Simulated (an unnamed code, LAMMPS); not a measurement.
# A ladder of settings on ionic liquid Pyr13+ triflate with water at 450 K (143 atoms), part 2 of 4

One fixed geometry of ionic liquid Pyr13+ triflate with water at 450 K (143 atoms) is solved on a ladder of settings. A setting counts as converged where the r.m.s. difference of forces stays under 1 % of the r.m.s. force.

unnamed code; Kohn-Sham DFT, PBE+D3(BJ), PAW (set soft_2), plane waves.

The cell: 36 C, 4 N, 74 H, 13 O, 4 S and 12 F. The network of contacts between molecules at the start is that of the classical potential that made the cell. The density was typed from a rule of thumb and may lie off the real one at this temperature. Sampling is at Γ alone, for a cell whose shortest periodic width is 11 Å.

So far. Step 3 (Plane-wave single point): The r.m.s. force component of 1.2 eV/Å and the pressure of 3.7 GPa set the scale for the differences below.

### 4. Spin polarised

Spin is switched on, but no starting moments are typed.

File input.yaml:

```yaml
crystal:
  lattice:
    - [11.38923, 0.0, 0.0]
    - [0.0, 11.38923, 0.0]
    - [0.0, 0.0, 11.38923]
  atoms:
    [... the 143 atom lines of step 3 ...]
kpoints:
  mp_grid: { grid: [1, 1, 1] }
hamiltonian:
  xc: pbe
  dispersion: d3bj
scf:
  occupations: { method: fixed }
  lower_state_search: "off"
output:
  forces: true
  stress: true
  populations: true
  dos:
    method: { smearing: { sigma: 0.08 } }
    de: 0.1
    projected: { site_lists: { C: [C], F: [F], H: [H], "N": ["N"], O: [O] } }
  eigenvalues: true
magnetization:
  spin_polarized: true
```

Command:

```bash
dft run input.yaml --threads 8 --pin off --max-ram 15872MiB --backend cpu --events-out ev --progress --plain --runs-dir out
```

Numbers of over 12 decimals in the logs are rounded to 6 here.

What it wrote:

```text
[...]
Crystal: 143 atoms, lattice volume = 1477.349 Å³
Basis set: ecut = 420 eV, 28887 PW (Γ), exchange–correlation on 160×160×160 points (8 copies of the dense FFT grid, shifted against one another)
Bands: 355, of which v1, the nominal top of the filled ones, is band 212 counted from 1 (211 counted from 0)
Symmetry: 1 space group operations
[...]
k-points: 1
[...]
SCF iter   1: F=—  HF=-32532.405728 eV  |F-HF|=—  |Δ(HF+E_count)|=         —  Δρ=6.73e-2 (↑6.73e-2 ↓6.73e-2)  dr2=2.99e2  dr2_m=0.00e0  M=0.000 μB ∫|m|=0.000 μB  β_m=0.30  ethr=3.10e-3  ⟨swp⟩=4.0  Hψ=1345  notcnv=0  defer=140
[...]
spin=Collinear: Resta preconditioning applied to the charge; magnetization (m = ρ↑ − ρ↓) channel mixes plain (no charge-response kernel on spin).
SCF iter   2: F=—  HF=-32463.609925 eV  |F-HF|=—  |Δ(HF+E_count)|=    6.88e1  Δρ=3.85e-2 (↑3.85e-2 ↓3.85e-2)  dr2=9.35e1  dr2_m=0.00e0  M=0.000 μB ∫|m|=0.000 μB  β_m=0.46  ethr=3.10e-3  ⟨swp⟩=3.0  Hψ=629  notcnv=0  defer=139
SCF iter   3: F=—  HF=-32432.581431 eV  |F-HF|=—  |Δ(HF+E_count)|=    3.10e1  Δρ=1.29e-2 (↑1.29e-2 ↓1.29e-2)  dr2=7.72e0  dr2_m=0.00e0  M=0.000 μB ∫|m|=0.000 μB  β_m=0.53  ethr=3.10e-3  ⟨swp⟩=3.0  Hψ=621  notcnv=0  defer=135
[...]
SCF iter  11: F=—  HF=-32430.523122 eV  |F-HF|=—  |Δ(HF+E_count)|=   1.20e-6  Δρ=3.47e-6 (↑3.47e-6 ↓3.47e-6)  dr2=5.14e-7  dr2_m=0.00e0  M=0.000 μB ∫|m|=0.000 μB  β_m=0.64  ethr=6.28e-10  ⟨swp⟩=3.0  Hψ=422  notcnv=0  defer=141
SCF iter  12: F=-32430.523122 eV  HF=-32430.523122 eV  |F-HF|=1.82e-8  |Δ(HF+E_count)|=   1.92e-7  Δρ=1.17e-6 (↑1.17e-6 ↓1.17e-6)  dr2=6.71e-8  dr2_m=0.00e0  M=0.000 μB ∫|m|=0.000 μB  ethr=2.36e-11  ⟨swp⟩=24.0  Hψ=3112  notcnv=0
SCF 1 converged in 12 iterations: F = -32430.523122 eV  dr2 = 6.71e-8
[...]
SCF converged after 12 iterations
Magnetization: 0.0000 μB (212.0000 up, 212.0000 down)
Absolute magnetization: 0.0000 μB (∫|ρ↑−ρ↓|)
[...]
Per-site moments (μB) at R_I (Å): [(0.0, 0.438937), (0.0, 0.447282), (0.0, 0.421330), (0.0, 0.590084), (0.0, 0.426582), (0.0, 0.412299), (0.0, 0.420710), (0.0, 0.454615), [...]
Free energy (F): -32430.523122 eV
[...]
Internal energy: -32430.523122 eV  (E = F + TS)
E sigma→0 (E₀):  -32430.523122 eV
Fermi energy:    -0.118181 eV
[...]
Σ components = -32430.523122   (vs F -32430.523122, Δ=0.00e0)
--- Forces (eV/Å), atoms counted from 1 ---
  atom   1  C     -0.73107635    -0.89449983    -0.08817915
  atom   2  C     -0.28179476    -0.41421674    -1.04770109
  atom   3  C     -2.41128943    -2.70175265     1.26384872
  atom   4  N     -1.00257610     1.63996837    -0.63688346
[...]
atom 143  H     -0.28775685     0.38887974     0.96725549
  max |Σ_I F_I| component: 6.27e-5 eV/Å
--- Stress (GPa, compression-positive) ---
        3.932226       0.018357      -0.621351
        0.018356       3.489685       0.455784
       -0.621351       0.455784       3.589050
  P = ⅓ Tr σ = 3.6703 GPa (36.703 kbar)
--- Band table (eV) ---
[...]
--- Löwdin populations: 143 sites ---
  site symbol       q [e]    m [muB]
     0      C      4.4541     0.0000
     1      C      4.2495     0.0000
     2      C      4.1970     0.0000
[...]
142      H      0.6136     0.0000
  spilling = 0.014451 (of n_electrons = 424.000000)
```

Run time: 4.8 s. Hardware: 8 threads of AMD EPYC 9R45, shared host; peak memory 2.3 GiB; 33 s of CPU time.

The program notes that spin was on with no starting moments.

Keys that differ from the reference: magnetization.spin_polarized = true and scf.lower_state_search = "off".

Forces differ from the reference by 0.017 meV/Å r.m.s., 0.0014 % of their size. The run ended on the unpolarised solution; from a start without moments that doesn't show that none is preferred.

Read from the output:

| Quantity | Value |
| --- | --- |
| free energy | -32430.5231 eV |
| free energy per atom | -226.7869 eV/atom |
| SCF cycles | 12 |
| pressure | 3.67 GPa |
| r.m.s. force component | 1.152 eV/Å |
| longest force | 5.718 eV/Å |
| Fermi energy | -0.1182 eV |
| gap (highest filled to lowest empty level) | 4.686 eV |
| spilling of the projection | 0.01445 |

Length of the force by element and coordination:

```csv
element,coordination,atoms,mean length of the force (eV/Å),spread,least,most
C,all,36,2.31,1.05,0.613,4.95
F,all,12,1.01,0.473,0.368,2.02
H,all,74,1.34,0.875,0.248,4.17
N,all,4,3.01,0.916,2.02,4.43
O,all,13,1.61,0.837,0.234,3.75
O,1,12,1.73,0.766,0.575,3.75
O,2,1,0.234,0,0.234,0.234
S,all,4,3.15,1.61,1.54,5.72
```

Löwdin charges by element and coordination (they lack the spilled electrons, 0.043 e an atom on average):

```csv
element,coordination,atoms,mean charge (e),spread,least,most
C,all,36,-0.176,0.298,-0.502,0.643
F,all,12,-0.228,0.0256,-0.268,-0.182
H,all,74,0.212,0.0351,0.159,0.386
N,all,4,0.122,0.0132,0.108,0.140
O,all,13,-0.789,0.0132,-0.804,-0.751
O,1,12,-0.792,0.0078,-0.804,-0.776
O,2,1,-0.751,0,-0.751,-0.751
S,all,4,2.32,0.0159,2.30,2.34
```

Density of states as counts of states in windows of 1 eV (from the Fermi level), total and the larger projections:

```csv
from (eV),to (eV),total up,total down,C p,H s,O p,F p,C s
-18,-16,0.0,0.0,0.0,0.0,0.0,0.0,0.0
-16,-15,3.1,3.1,0.9,1.1,0.0,0.0,3.5
-15,-14,4.2,4.2,1.0,1.7,0.0,0.0,4.7
-14,-13,5.3,5.3,1.1,2.0,0.0,0.3,5.3
-13,-12,6.7,6.7,1.2,2.0,0.1,1.9,4.7
-12,-11,4.7,4.7,1.3,2.0,0.0,0.6,3.9
-11,-10,3.8,3.8,2.0,1.1,0.2,1.6,1.1
-10,-9,10.9,10.9,6.1,3.4,0.3,5.0,3.7
-9,-8,10.8,10.8,6.1,3.1,0.1,7.6,2.5
-8,-7,11.3,11.3,8.7,3.6,2.8,1.4,1.0
-7,-6,11.3,11.3,10.4,4.6,1.5,3.1,0.6
-6,-5,24.9,24.9,12.0,5.4,8.7,16.9,0.3
-5,-4,25.4,25.4,17.8,7.5,3.8,17.4,0.2
-4,-3,21.2,21.2,23.9,9.1,0.6,6.3,0.2
-3,-2,20.2,20.2,14.0,8.9,15.3,0.3,0.2
-2,-1,13.0,13.0,3.0,1.6,18.2,1.5,0.6
-1,0,4.9,4.9,0.2,0.0,9.1,0.1,0.1
0,1,1.3,1.3,0.0,0.0,2.6,0.0,0.0
1,4,0.0,0.0,0.0,0.0,0.0,0.0,0.0
4,5,1.0,1.0,0.2,0.7,0.0,0.0,0.4
```

The curve was stored every 0.10 eV, coarse against its broadening of 0.08 eV, so these counts are rough.

With fixed occupations the program's Fermi level is the highest filled level; weight inside the gap is the broadening of levels at its edges.

Between -26 and -18 eV lie 49 more states.

Not all projections were asked for or kept, so they needn't add up to the total.

The levels nearest the highest filled one (over half full), pooled over k-points and spins:

```csv
level less the highest filled one (eV),occupation
-0.208,1
-0.208,1
-0.0169,1
-0.0169,1
0,1
0,1
4.69,0
4.69,0
5.15,0
5.15,0
5.22,0
5.22,0
```

### 5. JTH PAW set (1500 eV)

Another set of potentials is tried, to see how much of the result hangs on them. Both sets freeze the same number of core electrons. Besides, the cutoff goes from 420 to 1500 eV.

This step: Kohn-Sham DFT, PBE+D3(BJ), PAW (jth set), plane waves (unnamed code).

Changes to input.yaml since step 4:

```diff
@@ -12,5 +12,5 @@
   dispersion: d3bj
+  pseudopotentials: { kind: paw, source: jth }
 scf:
   occupations: { method: fixed }
-  lower_state_search: "off"
 output:
@@ -24,3 +24 @@
   eigenvalues: true
-magnetization:
-  spin_polarized: true
```

What it wrote:

```text
Warning: <dir> the checks of this C dataset prove no rule for summing its radial tables, as where they were carried onto another mesh than they were made on, and Gregory's rule is taken, under which a leading mesh point left out moves its sums only by what lay on the interval it spanned. [...]
Warning: <dir> the checks of this N dataset prove no rule for summing its radial tables, as where they were carried onto another mesh than they were made on, and Gregory's rule is taken, under which a leading mesh point left out moves its sums only by what lay on the interval it spanned. [...]
Warning: <dir> the checks of this H dataset prove no rule for summing its radial tables, as where they were carried onto another mesh than they were made on, and Gregory's rule is taken, under which a leading mesh point left out moves its sums only by what lay on the interval it spanned. [...]
Warning: <dir> the checks of this O dataset prove no rule for summing its radial tables, as where they were carried onto another mesh than they were made on, and Gregory's rule is taken, under which a leading mesh point left out moves its sums only by what lay on the interval it spanned. [...]
Warning: <dir> the checks of this S dataset prove no rule for summing its radial tables, as where they were carried onto another mesh than they were made on, and Gregory's rule is taken, under which a leading mesh point left out moves its sums only by what lay on the interval it spanned. [...]
Warning: <dir> the checks of this F dataset prove no rule for summing its radial tables, as where they were carried onto another mesh than they were made on, and Gregory's rule is taken, under which a leading mesh point left out moves its sums only by what lay on the interval it spanned. [...]
[...]
Crystal: 143 atoms, lattice volume = 1477.349 Å³
Basis set: ecut = 1500 eV, 194831 PW (Γ), exchange–correlation on 432×432×432 points (8 copies of the dense FFT grid, shifted against one another)
Bands: 355, of which v1, the nominal top of the filled ones, is band 212 counted from 1 (211 counted from 0)
Symmetry: 1 space group operations
[...]
k-points: 1
[...]
SCF iter   1: F=—  HF=-32513.906511 eV  |F-HF|=—  |Δ(HF+E_count)|=         —  Δρ=1.29e-1  dr2=2.48e2  ethr=3.10e-3  ⟨swp⟩=7.0  Hψ=2174  notcnv=0  defer=138
[...]
SCF iter  12: F=—  HF=-32430.190578 eV  |F-HF|=—  |Δ(HF+E_count)|=   4.85e-7  Δρ=2.80e-6  dr2=1.33e-7  ethr=4.10e-10  ⟨swp⟩=2.0  Hψ=428  notcnv=0  defer=141
SCF iter  13: F=-32430.190578 eV  HF=-32430.190578 eV  |F-HF|=1.59e-8  |Δ(HF+E_count)|=   2.39e-8  Δρ=1.45e-6  dr2=3.01e-8  ethr=2.36e-11  ⟨swp⟩=24.0  Hψ=3891  notcnv=0
SCF 1 converged in 13 iterations: F = -32430.190578 eV  dr2 = 3.01e-8
[...]
SCF converged after 13 iterations
Free energy (F): -32430.190578 eV
[...]
Internal energy: -32430.190578 eV  (E = F + TS)
E sigma→0 (E₀):  -32430.190578 eV
Fermi energy:    -0.119320 eV
[...]
Σ components = -32430.190578   (vs F -32430.190578, Δ=0.00e0)
--- Forces (eV/Å), atoms counted from 1 ---
  atom   1  C     -0.73275028    -0.87772221    -0.10368875
  atom   2  C     -0.27848145    -0.40694754    -1.02265592
  atom   3  C     -2.41788376    -2.69112258     1.23086422
  atom   4  N     -1.00149531     1.63623260    -0.63199275
[...]
atom 143  H     -0.27241820     0.36001546     0.92032802
  max |Σ_I F_I| component: 1.39e-4 eV/Å
--- Stress (GPa, compression-positive) ---
        3.876755       0.026386      -0.633102
        0.026386       3.438316       0.447287
       -0.633102       0.447287       3.550962
  P = ⅓ Tr σ = 3.6220 GPa (36.220 kbar)
--- Band table (eV) ---
[...]
--- Löwdin populations: 143 sites ---
  site symbol       q [e]
     0      C      4.4451
     1      C      4.2435
     2      C      4.1883
[...]
142      H      0.6131
  spilling = 0.014923 (of n_electrons = 424.000000)
```

Wall time 37 s (8 threads); peak memory 15 GiB.

The program notes that it cut back its work space to fit the memory limit. Further notices: radial quadrature taken.

Keys that differ from the reference: hamiltonian.pseudopotentials.kind = "paw" and hamiltonian.pseudopotentials.source = "jth".

Forces differ from the reference by 33 meV/Å r.m.s., 2.9 % of their size; the pressure by -0.048 GPa and the gap by +0.010 eV. It took 37 s and 13 cycles; the reference's time can't be set against it, since the two runs asked for unlike analyses.

### 6. Functional PBEsol+D3(BJ)

PBEsol restores the gradient expansion of exchange for slowly varying densities and usually gives shorter bonds in solids than PBE. Besides, the parameters of the dispersion term change with the functional.

This step: Kohn-Sham DFT, PBEsol+D3(BJ), PAW (set soft_2), plane waves (unnamed code).

Changes to input.yaml since step 5:

```diff
@@ -10,5 +10,4 @@
 hamiltonian:
-  xc: pbe
+  xc: pbesol
   dispersion: d3bj
-  pseudopotentials: { kind: paw, source: jth }
 scf:
```

What it wrote:

```text
[...]
Crystal: 143 atoms, lattice volume = 1477.349 Å³
Basis set: ecut = 420 eV, 28887 PW (Γ), exchange–correlation on 160×160×160 points (8 copies of the dense FFT grid, shifted against one another)
Bands: 355, of which v1, the nominal top of the filled ones, is band 212 counted from 1 (211 counted from 0)
Symmetry: 1 space group operations
[...]
k-points: 1
[...]
SCF iter   1: F=—  HF=-31988.817038 eV  |F-HF|=—  |Δ(HF+E_count)|=         —  Δρ=6.95e-3  dr2=6.93e-1  ethr=1.77e-3  ⟨swp⟩=5.0  Hψ=1322  notcnv=0  defer=136
[...]
SCF iter   9: F=—  HF=-31988.666820 eV  |F-HF|=—  |Δ(HF+E_count)|=   2.84e-7  Δρ=5.51e-6  dr2=4.30e-7  ethr=8.87e-10  ⟨swp⟩=2.0  Hψ=432  notcnv=0  defer=139
SCF iter  10: F=-31988.666820 eV  HF=-31988.666820 eV  |F-HF|=4.05e-8  |Δ(HF+E_count)|=   1.04e-7  Δρ=2.62e-6  dr2=9.95e-8  ethr=2.36e-11  ⟨swp⟩=19.0  Hψ=2453  notcnv=0
SCF 1 converged in 10 iterations: F = -31988.666820 eV  dr2 = 9.95e-8
[...]
SCF converged after 10 iterations
Free energy (F): -31988.666820 eV
[...]
Internal energy: -31988.666820 eV  (E = F + TS)
E sigma→0 (E₀):  -31988.666820 eV
Fermi energy:    -0.154888 eV
[...]
Σ components = -31988.666820   (vs F -31988.666820, Δ=0.00e0)
--- Forces (eV/Å), atoms counted from 1 ---
  atom   1  C     -0.70522908    -0.66312300    -0.31772708
  atom   2  C     -0.27536544    -0.31449983    -0.77973270
  atom   3  C     -2.58372706    -2.65523787     0.87665761
  atom   4  N     -0.99210054     1.68315401    -0.62290253
[...]
atom 143  H     -0.19580232     0.31700371     0.82351518
  max |Σ_I F_I| component: 1.52e-4 eV/Å
--- Stress (GPa, compression-positive) ---
        3.197229       0.090673      -0.602562
        0.090673       2.529105       0.362404
       -0.602562       0.362404       2.736231
  P = ⅓ Tr σ = 2.8209 GPa (28.209 kbar)
--- Band table (eV) ---
[...]
--- Löwdin populations: 143 sites ---
  site symbol       q [e]
     0      C      4.4714
     1      C      4.2619
     2      C      4.2106
[...]
142      H      0.6137
  spilling = 0.014058 (of n_electrons = 424.000000)
```

Run time: 3.9 s. Hardware: 8 threads; peak memory 2 GiB; 28 s of CPU time.

Forces differ from the reference by 152 meV/Å r.m.s., 13 % of their size; the pressure by -0.85 GPa and the gap by +0.072 eV.

### 7. Functional RPBE+D3(BJ)

This functional strengthens the gradient correction of exchange, which tends to weaken binding against PBE. Besides, the parameters of the dispersion term change with the functional.

This step: Kohn-Sham DFT, RPBE+D3(BJ), PAW (set soft_2), plane waves (unnamed code).

Changes to input.yaml since step 6:

```diff
@@ -10,3 +10,3 @@
 hamiltonian:
-  xc: pbesol
+  xc: rpbe
   dispersion: d3bj
@@ -19,3 +19,3 @@
   dos:
-    method: { smearing: { sigma: 0.08 } }
+    method: { smearing: { sigma: 0.1 } }
     de: 0.1
```

What it wrote:

```text
[...]
Crystal: 143 atoms, lattice volume = 1477.349 Å³
Basis set: ecut = 420 eV, 28887 PW (Γ), exchange–correlation on 160×160×160 points (8 copies of the dense FFT grid, shifted against one another)
Bands: 355, of which v1, the nominal top of the filled ones, is band 212 counted from 1 (211 counted from 0)
Symmetry: 1 space group operations
[...]
k-points: 1
[...]
SCF iter   1: F=—  HF=-32569.543895 eV  |F-HF|=—  |Δ(HF+E_count)|=         —  Δρ=6.99e-3  dr2=7.55e-1  ethr=1.77e-3  ⟨swp⟩=4.0  Hψ=1319  notcnv=0  defer=137
[...]
SCF iter   9: F=—  HF=-32569.328259 eV  |F-HF|=—  |Δ(HF+E_count)|=   9.15e-7  Δρ=5.60e-6  dr2=4.00e-7  ethr=6.23e-10  ⟨swp⟩=2.0  Hψ=428  notcnv=0  defer=141
SCF iter  10: F=-32569.328259 eV  HF=-32569.328259 eV  |F-HF|=7.50e-8  |Δ(HF+E_count)|=   1.38e-7  Δρ=2.17e-6  dr2=6.40e-8  ethr=2.36e-11  ⟨swp⟩=16.0  Hψ=2482  notcnv=0
SCF 1 converged in 10 iterations: F = -32569.328259 eV  dr2 = 6.40e-8
[...]
SCF converged after 10 iterations
Free energy (F): -32569.328259 eV
[...]
Internal energy: -32569.328259 eV  (E = F + TS)
E sigma→0 (E₀):  -32569.328259 eV
Fermi energy:    0.027941 eV
[...]
Σ components = -32569.328259   (vs F -32569.328259, Δ=0.00e0)
--- Forces (eV/Å), atoms counted from 1 ---
  atom   1  C     -0.72717960    -0.99332763     0.03422849
  atom   2  C     -0.32283313    -0.41829593    -1.23777069
  atom   3  C     -2.37841581    -2.66112398     1.45067362
  atom   4  N     -1.08262764     1.60291073    -0.62082389
[...]
atom 143  H     -0.33031124     0.44115003     1.06023660
  max |Σ_I F_I| component: 4.76e-5 eV/Å
--- Stress (GPa, compression-positive) ---
        4.119790      -0.054612      -0.629008
       -0.054612       3.746107       0.483011
       -0.629008       0.483011       3.988635
  P = ⅓ Tr σ = 3.9515 GPa (39.515 kbar)
--- Band table (eV) ---
[...]
--- Löwdin populations: 143 sites ---
  site symbol       q [e]
     0      C      4.4425
     1      C      4.2418
     2      C      4.1888
[...]
142      H      0.6135
  spilling = 0.014852 (of n_electrons = 424.000000)
```

Run time: 4 s. Hardware: 8 threads; peak memory 2 GiB; 28 s of CPU time.

Forces differ from the reference by 82 meV/Å r.m.s., 7.1 % of their size; the pressure by +0.28 GPa and the gap by -0.035 eV.

### 8. Functional LDA (no dispersion)

LDA has no gradient correction and tends to overbind. Besides, the dispersion term is dropped.

This step: Kohn-Sham DFT, LDA, PAW (set soft_2), plane waves (unnamed code).

Changes to input.yaml since step 7:

```diff
@@ -10,4 +10,3 @@
 hamiltonian:
-  xc: rpbe
-  dispersion: d3bj
+  xc: lda
 scf:
@@ -19,3 +18,3 @@
   dos:
-    method: { smearing: { sigma: 0.1 } }
+    method: { smearing: { sigma: 0.15 } }
     de: 0.1
```

What it wrote:

```text
[...]
Crystal: 143 atoms, lattice volume = 1477.349 Å³
Basis set: ecut = 420 eV, 28887 PW (Γ)
Bands: 355, of which v1, the nominal top of the filled ones, is band 212 counted from 1 (211 counted from 0)
Symmetry: 1 space group operations
[...]
k-points: 1
[...]
SCF iter   1: F=—  HF=-31610.322420 eV  |F-HF|=—  |Δ(HF+E_count)|=         —  Δρ=9.83e-3  dr2=1.10e0  ethr=1.77e-3  ⟨swp⟩=5.0  Hψ=1324  notcnv=0  defer=136
[...]
SCF iter  10: F=—  HF=-31609.938205 eV  |F-HF|=—  |Δ(HF+E_count)|=   7.51e-7  Δρ=3.31e-6  dr2=1.67e-7  ethr=1.80e-10  ⟨swp⟩=2.0  Hψ=420  notcnv=0  defer=137
SCF iter  11: F=-31609.938206 eV  HF=-31609.938206 eV  |F-HF|=2.41e-8  |Δ(HF+E_count)|=   1.23e-7  Δρ=1.41e-6  dr2=3.15e-8  ethr=2.36e-11  ⟨swp⟩=16.0  Hψ=2434  notcnv=0
SCF 1 converged in 11 iterations: F = -31609.938206 eV  dr2 = 3.15e-8
[...]
SCF converged after 11 iterations
Free energy (F): -31609.938206 eV
[...]
Internal energy: -31609.938206 eV  (E = F + TS)
E sigma→0 (E₀):  -31609.938206 eV
Fermi energy:    -0.438769 eV
[...]
Σ components = -31609.938206   (vs F -31609.938206, Δ=0.00e0)
--- Forces (eV/Å), atoms counted from 1 ---
  atom   1  C     -0.73752960    -0.43890217    -0.54104800
  atom   2  C     -0.25151416    -0.20077814    -0.48885865
  atom   3  C     -2.71563024    -2.62484215     0.50692834
  atom   4  N     -0.94622172     1.69834470    -0.57916202
[...]
atom 143  H     -0.14431231     0.23480968     0.69846346
  max |Σ_I F_I| component: 1.65e-4 eV/Å
--- Stress (GPa, compression-positive) ---
        1.752136       0.161715      -0.602069
        0.161715       0.897643       0.270087
       -0.602069       0.270087       1.056601
  P = ⅓ Tr σ = 1.2355 GPa (12.355 kbar)
--- Band table (eV) ---
[...]
--- Löwdin populations: 143 sites ---
  site symbol       q [e]
     0      C      4.4867
     1      C      4.2703
     2      C      4.2202
[...]
142      H      0.6136
  spilling = 0.013631 (of n_electrons = 424.000000)
```

The job ended after 4 s (8 threads; peak memory 1.8 GiB).

Keys that differ from the reference: hamiltonian.dispersion removed and hamiltonian.xc = "lda".

Forces differ from the reference by 305 meV/Å r.m.s., 27 % of their size; the pressure by -2.4 GPa and the gap by -0.11 eV.

(Continued in part 3 of 4.)

[Logs are printed without paths, hosts, clocks, repeated set-up lines and the standing remarks that a program may print on its own settings, such as how far it seeks lower states.]

[Hosts, paths, dates, database ids (printed as entryN), source tags and the programs' standing remarks are cut or masked in the printed files.]
